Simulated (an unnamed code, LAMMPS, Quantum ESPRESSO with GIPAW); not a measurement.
# Melt-quench, DFT and GIPAW on a model aluminate glass

Which local units give which NMR lines? A small periodic model is made and every site computed. The system is an aluminate glass of 43 atoms, Al14Sr4O25.

### 1. Making the glass

A disordered network takes many picoseconds of dynamics to form, which is cheap only with a classical potential.

7 Al2O3 and 4 SrO are placed at random in a cube, melted at 3000 K and cooled at 20 K/ps under a pair potential with partial charges, then annealed from 600 K and put through a short minimisation. The parameters are a working set for making starting structures, not a validated force field for this composition.

File glass.data:

```
glass

43 atoms
3 atom types

0 8.2524 xlo xhi
0 8.2524 ylo yhi
0 8.2524 zlo zhi

Masses

1 26.982 # Al
2 87.620 # Sr
3 15.999 # O

Atoms # charge

1 1 1.8000 5.8258 1.5920 4.0918
2 1 1.8000 5.2779 7.1509 1.8656
3 1 1.8000 1.0940 2.2600 0.2663
4 1 1.8000 2.2440 3.3394 5.2447
5 1 1.8000 7.6315 6.6539 1.6554
6 1 1.8000 3.2453 7.1310 6.8155
7 1 1.8000 7.6913 2.8039 0.4898
8 1 1.8000 4.1227 1.8157 0.7631
9 1 1.8000 6.0051 1.5172 6.6420
10 1 1.8000 8.2144 2.7320 5.7119
11 1 1.8000 1.6691 7.9521 7.9274
12 1 1.8000 5.3974 5.4516 5.9942
13 1 1.8000 3.7671 2.2622 6.7715
14 1 1.8000 2.5331 5.0982 7.9748
15 2 1.2000 1.0666 5.7310 4.0305
16 2 1.2000 0.1792 0.6949 7.0811
17 2 1.2000 4.3408 0.1272 5.2847
18 2 1.2000 3.7573 3.8476 1.6268
19 3 -1.2000 3.7911 6.0852 0.4698
20 3 -1.2000 6.7527 6.8332 4.1252
21 3 -1.2000 1.5636 6.6941 5.5776
22 3 -1.2000 7.7534 5.2758 6.9006
23 3 -1.2000 0.2129 1.2275 1.6235
24 3 -1.2000 3.8491 5.3934 4.0068
[... 16 lines left out ...]
41 3 -1.2000 6.7202 1.7090 2.4809
42 3 -1.2000 5.9686 3.2041 5.6874
43 3 -1.2000 3.4471 3.3911 8.1730
```

File in.glass:

```
units metal
atom_style charge
boundary p p p
read_data glass.data
pair_style hybrid/overlay coul/dsf 0.25 8.0 pedone 5.5
pair_coeff * * coul/dsf
pair_coeff 1 1 pedone 0 1 1 20 # Al-Al
pair_coeff 1 2 pedone 0 1 1 20 # Al-Sr
pair_coeff 1 3 pedone 0.361581 1.900442 2.164818 0.9 # Al-O
pair_coeff 2 2 pedone 0 1 1 20 # Sr-Sr
pair_coeff 2 3 pedone 0.019623 1.886 3.32833 3 # Sr-O
pair_coeff 3 3 pedone 0.042395 1.379316 3.618701 22 # O-O
neigh_modify every 1 delay 0 check yes one 4000
minimize 1e-6 1e-6 300 3000
reset_timestep 0
timestep 0.001
velocity all create 3000 6162 mom yes rot yes
thermo_style custom step temp pe press vol density
thermo 5000
fix 1 all nvt temp 3000 3000 0.1
run 20000
unfix 1
timestep 0.002
thermo 5625
dump 1 all custom 13500 quench.dump id type xs ys zs
dump_modify 1 sort id
fix 2 all nvt temp 3000 300 0.1
run 67500
unfix 2
undump 1
thermo 2500
fix 3 all npt temp 600 300 0.1 iso 1.0 1.0 1.0
run 15000
unfix 3
fix 4 all box/relax iso 0.0
minimize 1e-10 1e-8 2000 20000
write_dump all custom final.dump id type xs ys zs modify sort id
```

Run with:

```sh
> lmp -in in.glass -log none -nocite
```

Numbers of over 12 decimals in the logs are rounded to 6 here.

The log of the run:

```text
LAMMPS
  orthogonal box = (0 0 0) to (8.2524 8.2524 8.2524)
  43 atoms
   Step          Temp          E_pair         E_mol          TotEng         Press
         0   0             -182.05585      0             -182.05585      492563.94
        84   0             -523.0152       0             -523.0152      -19523.595
Loop on 1 procs for 84 steps with 43 atoms
Minimization stats:
  Stopping criterion = energy tolerance
  Energy initial, next-to-last, final =
       -182.0558494694  -523.014987598414  -523.015198888411
   Step          Temp          PotEng         Press          Volume        Density
         0   3000          -523.0152       11430.169      562.00582      3.3334619
      5000   3372.4251     -503.3434       44202.625      562.00582      3.3334619
     10000   3528.6656     -503.57565     -14400.925      562.00582      3.3334619
     15000   3362.456      -505.29522      57981.494      562.00582      3.3334619
     20000   3651.875      -508.06037     -37334.732      562.00582      3.3334619
Loop on 1 procs for 20000 steps with 43 atoms
   Step          Temp          PotEng         Press          Volume        Density
     20000   3651.875      -508.06037     -37334.732      562.00582      3.3334619
     22500   3071.3216     -503.27516      28644.827      562.00582      3.3334619
     28125   3058.8919     -505.96826      28758.76       562.00582      3.3334619
     33750   2351.6983     -510.57576      15024.632      562.00582      3.3334619
     39375   2137.8516     -509.96608     -28272.072      562.00582      3.3334619
     45000   2027.1568     -510.01752     -12151.209      562.00582      3.3334619
     50625   1685.1333     -514.21211      6641.373       562.00582      3.3334619
     56250   1546.2772     -516.27289     -11321.018      562.00582      3.3334619
     61875   1225.825      -519.74006     -39598.664      562.00582      3.3334619
     67500   1012.2225     -520.57127     -16380.621      562.00582      3.3334619
     73125   751.75924     -522.12604     -7578.7142      562.00582      3.3334619
     78750   598.80208     -522.68231     -7723.6016      562.00582      3.3334619
     84375   455.6674      -524.85749     -7614.4255      562.00582      3.3334619
     87500   276.77544     -525.07666     -14599.873      562.00582      3.3334619
Loop on 1 procs for 67500 steps with 43 atoms
   Step          Temp          PotEng         Press          Volume        Density
     87500   276.77544     -525.07666     -14599.873      562.00582      3.3334619
     90000   464.58675     -523.29504     -6693.5048      552.71968      3.3894668
     92500   428.11077     -524.04109      6878.7052      533.97592      3.5084447
     95000   423.56748     -524.27215     -1490.5327      539.01117      3.4756701
     97500   507.80147     -524.43698      11886.735      542.41218      3.4538771
    100000   279.9048      -525.11168     -860.08427      547.40651      3.4223652
    102500   271.3574      -525.61318     -4362.5169      550.86907      3.4008535
Loop on 1 procs for 15000 steps with 43 atoms
WARNING: Energy due to 1 extra global DOFs will be included in minimizer energies
   Step          Temp          PotEng         Press          Volume        Density
    102500   271.3574      -525.61318     -4362.5169      550.86907      3.4008535
    102582   271.3574      -526.56709      2937.7929      544.76355      3.438969
Loop on 1 procs for 82 steps with 43 atoms
Minimization stats:
  Stopping criterion = energy tolerance
  Energy initial, next-to-last, final =
     -525.613183710472  -526.567085090483  -526.567085106387
```

### 2. Relaxing the model

NMR parameters follow bond lengths and angles closely, so the start is relaxed by DFT first. Cell and atoms are free.

This step: DFT, PBE, plane waves, PAW, scalar-relativistic, relaxation; PAW set soft_1 (unnamed code).

File input.yaml:

```yaml
crystal:
  lattice:
    - [8.1671277333, 0.0, 0.0]
    - [0.0, 8.1671277333, 0.0]
    - [0.0, 0.0, 8.1671277333]
  atoms:
    - { symbol: Al, position: [0.159455, 0.240848, 0.359229] }
    - { symbol: Al, position: [0.731957, 0.153358, 0.085303] }
    - { symbol: Al, position: [0.484261, 0.100442, 0.395827] }
    - { symbol: Al, position: [0.763762, 0.932868, 0.570534] }
    - { symbol: Al, position: [0.363725, 0.42658, 0.577059] }
    - { symbol: Al, position: [0.422652, 0.770078, 0.607472] }
    - { symbol: Al, position: [0.574302, 0.927275, 0.899331] }
    - { symbol: Al, position: [0.956528, 0.373527, 0.093816] }
    - { symbol: Al, position: [0.018533, 0.494079, 0.741723] }
    - { symbol: Al, position: [0.904235, 0.813195, 0.866668] }
    - { symbol: Al, position: [0.154844, 0.04291, 0.004172] }
    - { symbol: Al, position: [0.023989, 0.157883, 0.6853] }
    - { symbol: Al, position: [0.6715, 0.240081, 0.71743] }
    - { symbol: Al, position: [0.257664, 0.722977, 0.957] }
    - { symbol: Sr, position: [0.101296, 0.812592, 0.326213] }
    - { symbol: Sr, position: [0.397956, 0.32354, 0.017912] }
    - { symbol: Sr, position: [0.761383, 0.485663, 0.444489] }
    - { symbol: Sr, position: [0.56512, 0.732964, 0.229478] }
    - { symbol: O, position: [0.73608, 0.832455, 0.994513] }
    - { symbol: O, position: [0.920848, 0.6718, 0.709944] }
    - { symbol: O, position: [0.660765, 0.128246, 0.534578] }
    - { symbol: O, position: [0.390599, 0.922909, 0.461513] }
    - { symbol: O, position: [0.288723, 0.698051, 0.752422] }
    - { symbol: O, position: [0.794274, 0.81304, 0.410471] }
    - { symbol: O, position: [0.364625, 0.273727, 0.422857] }
    - { symbol: O, position: [0.515197, 0.374161, 0.710366] }
    - { symbol: O, position: [0.630338, 0.132771, 0.895616] }
    - { symbol: O, position: [0.042768, 0.487853, 0.947532] }
    - { symbol: O, position: [0.2209, 0.125948, 0.183208] }
    - { symbol: O, position: [0.590826, 0.089905, 0.218521] }
    - { symbol: O, position: [0.161503, 0.412484, 0.620179] }
    - { symbol: O, position: [0.893625, 0.986856, 0.732038] }
    - { symbol: O, position: [0.453539, 0.598812, 0.488263] }
    - { symbol: O, position: [0.078133, 0.840121, 0.992012] }
    - { symbol: O, position: [0.048449, 0.113288, 0.481902] }
    - { symbol: O, position: [0.180489, 0.141403, 0.82343] }
    - { symbol: O, position: [0.594669, 0.854438, 0.701081] }
    - { symbol: O, position: [0.743672, 0.378651, 0.116233] }
    - { symbol: O, position: [0.868661, 0.322631, 0.708498] }
    - { symbol: O, position: [0.938824, 0.152523, 0.046793] }
    - { symbol: O, position: [0.386129, 0.903573, 0.978719] }
    - { symbol: O, position: [0.032572, 0.394297, 0.288273] }
    - { symbol: O, position: [0.331013, 0.602962, 0.104366] }
  symmetry: { detect: false }
kpoints:
  mp_grid: { grid: [2, 2, 2] }
scf:
  occupations: { method: fermi_dirac, width: 0.05 }
hamiltonian:
  xc: pbe
  pseudopotentials: { kind: paw, paw: { folder: soft_1 } }
output:
  forces: true
  stress: true
relax:
  f_tol: 0.04
  max_steps: 100
  escape_saddle: false
  cell: { stress_tol: 0.4, fix: [] }
```

Run with:

```sh
> dft run input.yaml --threads 4 --pin off --max-ram 14336MiB --backend cpu --events-out ev --progress --plain --runs-dir out
```

The log of the run:

```text
Engine: dft, aarch64-unknown-linux-gnu
Pseudopotentials: kind: paw
Pseudopotential: Al, paw, valence charge 3, recommended cutoff 420 eV (normal), soft_1/Al.paw
Pseudopotential: Sr, paw, valence charge 10, recommended cutoff 420 eV (normal), soft_1/Sr.paw
Pseudopotential: O, paw, valence charge 6, recommended cutoff 420 eV (normal), soft_1/O.paw
Functional definition: PBE
  parameter kappa = 0.804
  parameter beta = 0.066725
  exchange = pbe_x(kappa = kappa, mu = beta*pi^2/3)
  correlation = pbe_c(beta = beta)
Crystal: 43 atoms, lattice volume = 544.764 Å³
Basis set: ecut = 420 eV, 10779 PW (Γ), exchange–correlation on 120×120×120 points (8 copies of the dense FFT grid, shifted against one another)
Bands: 159, of which v1, the nominal top of the filled ones, is band 116 counted from 1 (115 counted from 0)
Symmetry: 1 space group operations
k-points: 8
Non-local potential: Al, projectors of the file, l = 0: 2, l = 1: 2, l = 2: 1
Non-local potential: Sr, projectors of the file, l = 0: 3, l = 1: 2, l = 2: 2
Non-local potential: O, projectors of the file, l = 0: 2, l = 1: 2, l = 2: 1
PAW form: soft (Blöchl's): semilocal exchange-correlation on the pseudo side does not see the compensation charge
PAW one-centre angular grid: Al, 110 points (default); XC on 64 Gauss nodes
PAW one-centre angular grid: Sr, 110 points (default); XC on 64 Gauss nodes
PAW one-centre angular grid: O, 110 points (default); XC on 64 Gauss nodes
Initial density: superposition of atomic densities (chi_scale 0.1, normalization cell, long waves kept (reshape's long-wave potential 0.68 eV rms))
Initial wavefunctions: pseudopotential atomic-orbital guess
Functional: x = pbe(κ = 0.804, μ = 0.219515), c = pbe(β = 0.066725)
SCF iter   1: F=—  HF=-35966.546260 eV  |F-HF|=—  |Δ(HF+E_count)|=         —  Δρ=9.34e-2  dr2=6.29e1  ethr=3.10e-3  ⟨swp⟩=8.8  Hψ=7219  notcnv=0  defer=203
preconditioner: auto → Resta (q_TF=auto, 2.366 Å⁻¹)  ε∞=3.6  [insulator: Δε(μ)=1.926 eV  Ē_g=14.866 eV  σ=0.050 eV  W_gap=1.00  n_scr=122 (ndim 8)  ℏωp=23.8 eV  f_vac=0.002  D(μ)=0.00/eV (n_scr^D=0)  ε∞_Penn≈3.6]
SCF iter   2: F=—  HF=-35950.521142 eV  |F-HF|=—  |Δ(HF+E_count)|=    1.60e1  Δρ=4.07e-2  dr2=1.23e1  ethr=3.10e-3  ⟨swp⟩=3.0  Hψ=2492  notcnv=0  defer=286
SCF iter   3: F=—  HF=-35947.281611 eV  |F-HF|=—  |Δ(HF+E_count)|=    3.24e0  Δρ=1.68e-2  dr2=2.56e0  ethr=3.10e-3  ⟨swp⟩=4.2  Hψ=2254  notcnv=0  defer=288
SCF iter   4: F=—  HF=-35946.782327 eV  |F-HF|=—  |Δ(HF+E_count)|=   4.99e-1  Δρ=4.28e-3  dr2=1.17e-1  ethr=1.10e-3  ⟨swp⟩=3.2  Hψ=2112  notcnv=0  defer=309
SCF iter   5: F=—  HF=-35946.808941 eV  |F-HF|=—  |Δ(HF+E_count)|=   2.66e-2  Δρ=1.65e-3  dr2=1.50e-2  ethr=5.03e-5  ⟨swp⟩=2.0  Hψ=2049  notcnv=0  defer=309
SCF iter   6: F=—  HF=-35946.811697 eV  |F-HF|=—  |Δ(HF+E_count)|=   2.76e-3  Δρ=4.56e-4  dr2=1.47e-3  ethr=6.46e-6  ⟨swp⟩=2.0  Hψ=1873  notcnv=0  defer=309
SCF iter   7: F=—  HF=-35946.812934 eV  |F-HF|=—  |Δ(HF+E_count)|=   1.24e-3  Δρ=1.64e-4  dr2=1.36e-4  ethr=6.32e-7  ⟨swp⟩=2.0  Hψ=1819  notcnv=0  defer=309
SCF iter   8: F=—  HF=-35946.813015 eV  |F-HF|=—  |Δ(HF+E_count)|=   8.10e-5  Δρ=6.14e-5  dr2=1.85e-5  ethr=5.86e-8  ⟨swp⟩=2.0  Hψ=1835  notcnv=0  defer=309
SCF iter   9: F=—  HF=-35946.812733 eV  |F-HF|=—  |Δ(HF+E_count)|=   2.83e-4  Δρ=1.75e-5  dr2=1.99e-6  ethr=7.98e-9  ⟨swp⟩=2.0  Hψ=2069  notcnv=0  defer=309
SCF iter  10: F=—  HF=-35946.812735 eV  |F-HF|=—  |Δ(HF+E_count)|=   1.95e-6  Δρ=7.40e-6  dr2=2.72e-7  ethr=8.57e-10  ⟨swp⟩=2.0  Hψ=1835  notcnv=0  defer=309
SCF iter  11: F=-35946.812735 eV  HF=-35946.812735 eV  |F-HF|=7.45e-9  |Δ(HF+E_count)|=   1.23e-7  Δρ=2.63e-6  dr2=3.29e-8  ethr=4.31e-11  ⟨swp⟩=5.0  Hψ=4245  notcnv=0
SCF 1 converged in 11 iterations: F = -35946.812735 eV  dr2 = 3.29e-8
[... from here on, the SCF cycles and remarks between the steps are left out, and one step in 2 is shown ...]
[...]
E_local      = -13533.052505  (includes V_loc(G=0)·N_el)
  E_nonlocal   = 2378.817045
  E_hartree    = 4753.684240
  E_xc         = -3048.450009
  E_vxc        = -3352.446597  (∫ρ·V_xc dr)
  E_paw        = -21413.061891  (= ΣΔE_a)
  E_vpaw       = -1315.517238  (= ΣTr[D̂ρ^β])
  E_aug_tail   = 0.019465  (compensation charges beyond the density's cutoff)
  E_ewald      = -10639.196416
  E_smearing   = -0.000000  (= −TS)
  E_closure    = 0.000000  (closes the sum)
  Σ components = -35951.024110   (vs F -35951.024110, Δ=0.00e0)
--- Forces (eV/Å), atoms counted from 1 ---
  atom   1  Al    -0.01481658     0.00061236    -0.00325004
  atom   2  Al     0.00710263    -0.00949281     0.00238233
  atom   3  Al    -0.01000000    -0.00554045     0.01121535
  atom   4  Al    -0.01029651     0.01374641    -0.00575269
  atom   5  Al    -0.01586012     0.01357938     0.00008476
  atom   6  Al    -0.00474567     0.01131535    -0.00245268
  atom   7  Al     0.00323023    -0.00588912    -0.00162495
  atom   8  Al     0.01361190    -0.03296841     0.00331745
  atom   9  Al     0.00870269    -0.01018087    -0.00205124
  atom  10  Al     0.00018872     0.00310848    -0.01438895
  atom  11  Al    -0.01182722    -0.02072548    -0.01840458
  atom  12  Al     0.00204634     0.02061930    -0.01766505
  atom  13  Al     0.00479004    -0.00378517    -0.00580248
  atom  14  Al     0.01041585    -0.01035439    -0.01826031
[...]
atom  39  O      0.00326942     0.00654783     0.00612734
  atom  40  O     -0.01288993    -0.00888964     0.00083441
  atom  41  O      0.01028465     0.01723111     0.00519969
  atom  42  O      0.01072342    -0.00585524     0.01865303
  atom  43  O     -0.01016748     0.00488707    -0.00045043
  max |Σ_I F_I| component: 4.52e-5 eV/Å
--- Stress (GPa, compression-positive) ---
        0.005092       0.008232      -0.001372
        0.008241       0.048606      -0.024193
       -0.001366      -0.024187       0.001069
  P = ⅓ Tr σ = 0.0183 GPa (0.183 kbar)
--- Relaxed structure (11 steps of the walk, 11 accepted, 2 SCFs on fresh bases) ---
  F+E_penalty+E_count = -35951.02410978 eV   max|allowed force component| = 3.297e-2 eV/Å   (the final SCF, on the basis selected at the relaxed cell)
  cell:  # Å, volume = 577.1254 Å³
    - [8.261212, 0.093090, 0.314430]
    - [0.093090, 8.419345, -0.499258]
    - [0.314430, -0.499258, 8.340549]
  atoms:
    - { symbol: Al, position: [0.166036, 0.256054, 0.370575] }
    - { symbol: Al, position: [0.714580, 0.181253, 0.106110] }
    - { symbol: Al, position: [0.492287, 0.088138, 0.406756] }
    - { symbol: Al, position: [0.758991, 0.918356, 0.560993] }
    - { symbol: Al, position: [0.372809, 0.445267, 0.586705] }
    - { symbol: Al, position: [0.427879, 0.767111, 0.583677] }
    - { symbol: Al, position: [0.563481, 0.944771, 0.895917] }
    - { symbol: Al, position: [0.955553, 0.366650, 0.134649] }
    - { symbol: Al, position: [0.00713999, 0.460650, 0.776959] }
    - { symbol: Al, position: [0.900873, 0.814947, 0.854234] }
    - { symbol: Al, position: [0.138579, 0.060979, 0.000331689] }
    - { symbol: Al, position: [0.034483, 0.132879, 0.669592] }
    - { symbol: Al, position: [0.666146, 0.242855, 0.728032] }
    - { symbol: Al, position: [0.267828, 0.748713, 0.933322] }
    - { symbol: Sr, position: [0.111949, 0.810109, 0.310445] }
    - { symbol: Sr, position: [0.340996, 0.364691, -0.019111] }
    - { symbol: Sr, position: [0.776491, 0.508261, 0.488222] }
    - { symbol: Sr, position: [0.589880, 0.721852, 0.202999] }
    - { symbol: O, position: [0.717414, 0.838610, 0.973561] }
    - { symbol: O, position: [0.909794, 0.632274, 0.732298] }
    - { symbol: O, position: [0.656506, 0.108028, 0.545807] }
    - { symbol: O, position: [0.395272, 0.902003, 0.438905] }
    - { symbol: O, position: [0.300836, 0.675224, 0.726018] }
    - { symbol: O, position: [0.816458, 0.777898, 0.397764] }
    - { symbol: O, position: [0.376705, 0.268110, 0.430011] }
    - { symbol: O, position: [0.522585, 0.394041, 0.719983] }
    - { symbol: O, position: [0.616760, 0.154845, 0.910699] }
    - { symbol: O, position: [0.047764, 0.466352, 0.980226] }
    - { symbol: O, position: [0.218922, 0.180755, 0.161410] }
    - { symbol: O, position: [0.599973, 0.058954, 0.219156] }
    - { symbol: O, position: [0.165914, 0.392845, 0.631833] }
    - { symbol: O, position: [0.906180, 0.960391, 0.706679] }
[...]
- { symbol: O, position: [0.873336, 0.296705, 0.716682] }
    - { symbol: O, position: [0.928322, 0.153580, 0.066282] }
    - { symbol: O, position: [0.360317, 0.935711, 0.958488] }
    - { symbol: O, position: [0.033458, 0.417565, 0.326046] }
    - { symbol: O, position: [0.328992, 0.647364, 0.088996] }
[key lines of the parts left out:]
SCF converged after 5 iterations
Free energy (F): -35951.024110 eV
Fermi energy:    6.508089 eV
```

Run time: 2.9 min. Hardware: 4 threads of Arm Neoverse V1, shared host; peak memory 2.1 GiB.

The steps of the relaxation:

| step | energy less that of the first step (eV) | largest force component (eV/Å) | pressure (GPa) | volume (Å³) |
| --- | --- | --- | --- | --- |
| 1 | 0.0000 | 2.0606 | 10.31 | 544.76 |
| 2 | -2.0714 | 1.0673 | 5.93 | 555.83 |
| 3 | -3.2281 | 0.6876 | 2.89 | 564.69 |
| 4 | -3.6864 | 0.6432 | -0.30 | 576.80 |
| 5 | -3.8729 | 0.4146 | -0.52 | 578.51 |
| 6 | -3.8871 | 0.7835 | 0.52 | 571.58 |
| 7 | -3.9662 | 0.2830 | -0.15 | 573.49 |
| 8 | -3.9841 | 0.1024 | 0.01 | 573.92 |
| 9 | -3.9960 | 0.0278 | 0.00 | 573.29 |
| 10* | -4.1862 | 0.0295 | 0.51 | 573.29 |
| 11 | -4.1947 | 0.0710 | -0.02 | 578.14 |
| 12 | -4.2014 | 0.0329 | 0.01 | 577.13 |
| 13* | -4.2114 | 0.0330 | 0.02 | 577.13 |

Relaxation steps marked * repeat the geometry before them on a plane-wave basis chosen anew for their cell, so energy and pressure can jump there.

| cell as run | before | after | change |
| --- | --- | --- | --- |
| a (Å) | 8.167 | 8.268 | +1.2 % |
| b (Å) | 8.167 | 8.435 | +3.3 % |
| c (Å) | 8.167 | 8.361 | +2.4 % |
| α (°) | 90.00 | 96.79 | +7.5 % |
| β (°) | 90.00 | 85.71 | -4.8 % |
| γ (°) | 90.00 | 88.85 | -1.3 % |
| volume (Å³/atom) | 12.67 | 13.42 | +5.9 % |

The atoms that moved most (Å, as changes of fractional coordinates times the final cell):

| atom | dx | dy | dz | length |
| --- | --- | --- | --- | --- |
| Sr16 | -0.478 | 0.360 | -0.347 | 0.692 |
| O29 | -0.018 | 0.472 | -0.210 | 0.517 |
| O38 | -0.051 | 0.085 | 0.458 | 0.469 |
| Al9 | -0.086 | -0.300 | 0.307 | 0.438 |
| Sr17 | 0.141 | 0.170 | 0.358 | 0.421 |
| O43 | -0.017 | 0.381 | -0.151 | 0.410 |
| O20 | -0.088 | -0.345 | 0.203 | 0.410 |
| O41 | -0.217 | 0.278 | -0.193 | 0.402 |

(Continued in part 2 of 3.)

[Banner, clock, file and message-heading lines were taken out of the pw.x and gipaw.x logs.]

[Logs are printed without paths, hosts, clocks, repeated set-up lines and the standing remarks that a program may print on its own settings, such as how far it seeks lower states.]

[Hosts, paths, dates, database ids (printed as entryN), source tags and the programs' standing remarks are cut or masked in the printed files.]

[Where a shifted k mesh is named, it is that of the shielding runs; field gradients and relaxations by the unnamed code can have run on the unshifted mesh.]

[This study's Quantum ESPRESSO runs used a patched development version (8.0dev).]
